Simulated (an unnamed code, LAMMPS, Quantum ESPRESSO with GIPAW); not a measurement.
# Al14Sr4O25: predicting 17O and 27Al parameters site by site

The model is an aluminate glass of 43 atoms, Al14Sr4O25, relaxed by DFT.

```csv
atom,surroundings,further,mean bond (Å),bridge angle (°)
Al1,Al[4],next 5 Al (an anion bridges three),1.817,121
Al2,Al[4],next 5 Al (an anion bridges three) (a shared edge),1.798,112
Al3,Al[4],next 6 Al (an anion bridges three),1.790,132
Al4,Al[4],next 6 Al (an anion bridges three),1.790,-
Al5,Al[5],next 6 Al (an anion bridges three) (a shared edge),1.898,125
Al6,Al[4],next 5 Al (an anion bridges three) (a shared edge),1.781,115
Al7,Al[4],next 7 Al (an anion bridges three),1.781,116
Al8,Al[4],next 4 Al (an anion bridges three) (a shared edge),1.802,110
Al9,Al[4],next 5 Al (an anion bridges three),1.770,130
Al10,Al[4],next 6 Al (an anion bridges three),1.787,120
Al11,Al[5],next 7 Al (an anion bridges three) (a shared edge),1.877,132
Al12,Al[4],next 6 Al (an anion bridges three),1.810,118
Al13,Al[4],next 7 Al (an anion bridges three),1.778,138
Al14,Al[4],next 5 Al (an anion bridges three) (a shared edge),1.778,-
O19,bridging Al-O-Al,near 1 Sr,1.748,116
O20,bridging Al-O-Al,near 1 Sr,1.738,125
O21,O on 3 (AlAlAl),-,1.822,-
O22,bridging Al-O-Al,near 2 Sr,1.802,130
O23,O on 3 (AlAlAl),-,1.914,-
O24,non-bridging Al-O,near 3 Sr,1.729,-
O25,O on 3 (AlAlAl),-,1.825,-
O26,bridging Al-O-Al,near 2 Sr,1.771,138
O27,O on 3 (AlAlAl),near 1 Sr,1.832,-
O28,bridging Al-O-Al,near 1 Sr,1.755,130
O29,bridging Al-O-Al,near 1 Sr,1.786,140
O30,bridging Al-O-Al,near 1 Sr,1.731,134
O31,bridging Al-O-Al,-,1.779,136
O32,O on 3 (AlAlAl),-,1.832,-
O33,bridging Al-O-Al,near 2 Sr,1.801,100
O34,O on 3 (AlAlAl),near 1 Sr,1.846,-
O35,bridging Al-O-Al,near 1 Sr,1.776,113
O36,bridging Al-O-Al,near 1 Sr,1.745,124
O37,O on 3 (AlAlAl),-,1.806,-
O38,bridging Al-O-Al,near 2 Sr,1.822,89
O39,O on 3 (AlAlAl),near 1 Sr,1.834,-
O40,O on 3 (AlAlAl),-,1.843,-
O41,O on 3 (AlAlAl),-,1.858,-
O42,bridging Al-O-Al,near 1 Sr,1.800,110
O43,non-bridging Al-O,near 3 Sr,1.739,-
```

**Question.** What NMR parameters does DFT with PBE give for these sites (GIPAW shieldings, PAW field gradients)?

Reference lines, from the same functional and files: 27Al: δ = (560.1 − σ) / 0.902, zero at aqueous Al3+, fitted to 7 measured sites in Al2O3, Al2PO4(OH)3, Al2SiO5, AlOOH, AlPO4 and Na2Al2B2O7, with a scatter of 4.0 ppm (standard error over the points kept). Those crystals were relaxed in atoms and cell by the unnamed code on the PAW set used for this model (soft_1). The σ that goes into the line is σ_iso plus the shape term of a spherical sample, 8.1 ppm here. Of the shifts, some of 27Al (fitted from 12.6 to 70.3 ppm) lie beyond the fitted range, where the error can exceed the scatter.

σ_iso holds no macroscopic shape term. C_Q is for 17O and 27Al.

```csv
atom,σ_iso (ppm),span (ppm),δ_iso (ppm),C_Q (MHz),η_Q
Al1,498.0,73.6,59.8,6.53,0.79
Al2,481.6,81.0,78.0,-12.78,0.22
Al3,484.1,55.9,75.3,8.97,0.32
Al4,473.6,101.2,86.9,-11.93,0.59
Al5,505.4,86.2,51.6,-9.95,0.60
Al6,473.6,33.7,86.9,9.25,0.74
Al7,479.1,79.1,80.8,-11.83,0.23
Al8,474.5,68.7,85.9,9.66,0.28
Al9,475.9,64.1,84.4,10.67,0.04
Al10,482.3,49.7,77.2,7.03,0.84
Al11,502.3,125.0,55.1,9.72,0.86
Al12,490.5,126.2,68.1,-15.59,0.41
Al13,480.2,41.2,79.5,-5.88,0.71
Al14,470.4,87.4,90.4,-9.56,0.90
O19,154.8,-,-,2.88,0.77
O20,178.4,-,-,2.33,0.67
O21,192.0,-,-,3.42,0.21
O22,161.8,-,-,-2.87,0.26
O23,177.5,-,-,2.74,0.81
O24,84.2,-,-,-1.64,0.57
O25,191.3,-,-,3.78,0.37
O26,177.8,-,-,-2.76,0.53
O27,207.0,-,-,2.90,0.34
O28,179.9,-,-,-2.82,0.36
O29,100.2,-,-,2.73,0.69
O30,185.7,-,-,-2.87,0.53
O31,155.7,-,-,2.73,0.55
O32,196.8,-,-,3.07,0.34
O33,139.2,-,-,-1.72,0.71
O34,193.4,-,-,2.16,0.57
O35,172.4,-,-,2.08,0.58
O36,179.5,-,-,-2.47,0.65
O37,185.1,-,-,3.47,0.21
O38,182.9,-,-,-1.82,0.69
O39,202.0,-,-,2.86,0.64
O40,174.9,-,-,2.72,0.54
O41,172.8,-,-,2.74,0.98
O42,155.0,-,-,-2.13,0.72
O43,50.3,-,-,2.02,0.61
```

Non-bridging oxygens have smaller couplings than bridging ones (mean P_Q 1.9 against 2.6 MHz), as their bonds to the modifiers are more ionic. Higher coordination shields Al: the mean shift drops by 26 ppm for each further neighbour. A cell this small, quenched at 20 K/ps, samples local units but gives no reliable shares of them. Strain and the lack of motion tend to raise the couplings of tetrahedral and modifier sites above measured ones. Non-bridging oxygen on aluminium is rare in real glasses unless modifiers are in large excess, and a fast quench makes more of it. In tests on four oxide crystals this set-up gave field gradients 4 to 9 % above those of a second PAW code at oxygen, and 6 % below at Al in corundum. Semilocal functionals place the empty d states of Sr too low, which deshields neighbouring O and F too much. The response used a single k-point, (¼, ¼, ¼). In tests on three oxide cells of about 25 atoms that left errors of 1 to 3.5 ppm on Si and Al, under 1 ppm on B, Li and H and 5 to 12 ppm on O (r.m.s., against a shifted 2×2×2 mesh); other nuclei were not tested. Spans missed by up to 10 ppm on Si and Al and by tens of ppm on O, so none are given for anions.

Measured cost of this study's runs, whether or not they are used above (PBE, Sr4Al14O25, 43 atoms), on shared hosts:

| program | run | k-mesh | cutoff | hardware | wall time |
| --- | --- | --- | --- | --- | --- |
| unnamed code | SCF and fields at the nuclei | 2×2×2 | 420 eV | 4 threads of Arm Neoverse V1 | 27 s |

Each time is that of one step. Some steps read the files of earlier runs, which need not all be listed here.

[Logs are printed without paths, hosts, clocks, repeated set-up lines and the standing remarks that a program may print on its own settings, such as how far it seeks lower states.]

[Hosts, paths, dates, database ids (printed as entryN), source tags and the programs' standing remarks are cut or masked in the printed files.]

[Where a shifted k mesh is named, it is that of the shielding runs; field gradients and relaxations by the unnamed code can have run on the unshifted mesh.]

[This study's Quantum ESPRESSO runs used a patched development version (8.0dev).]
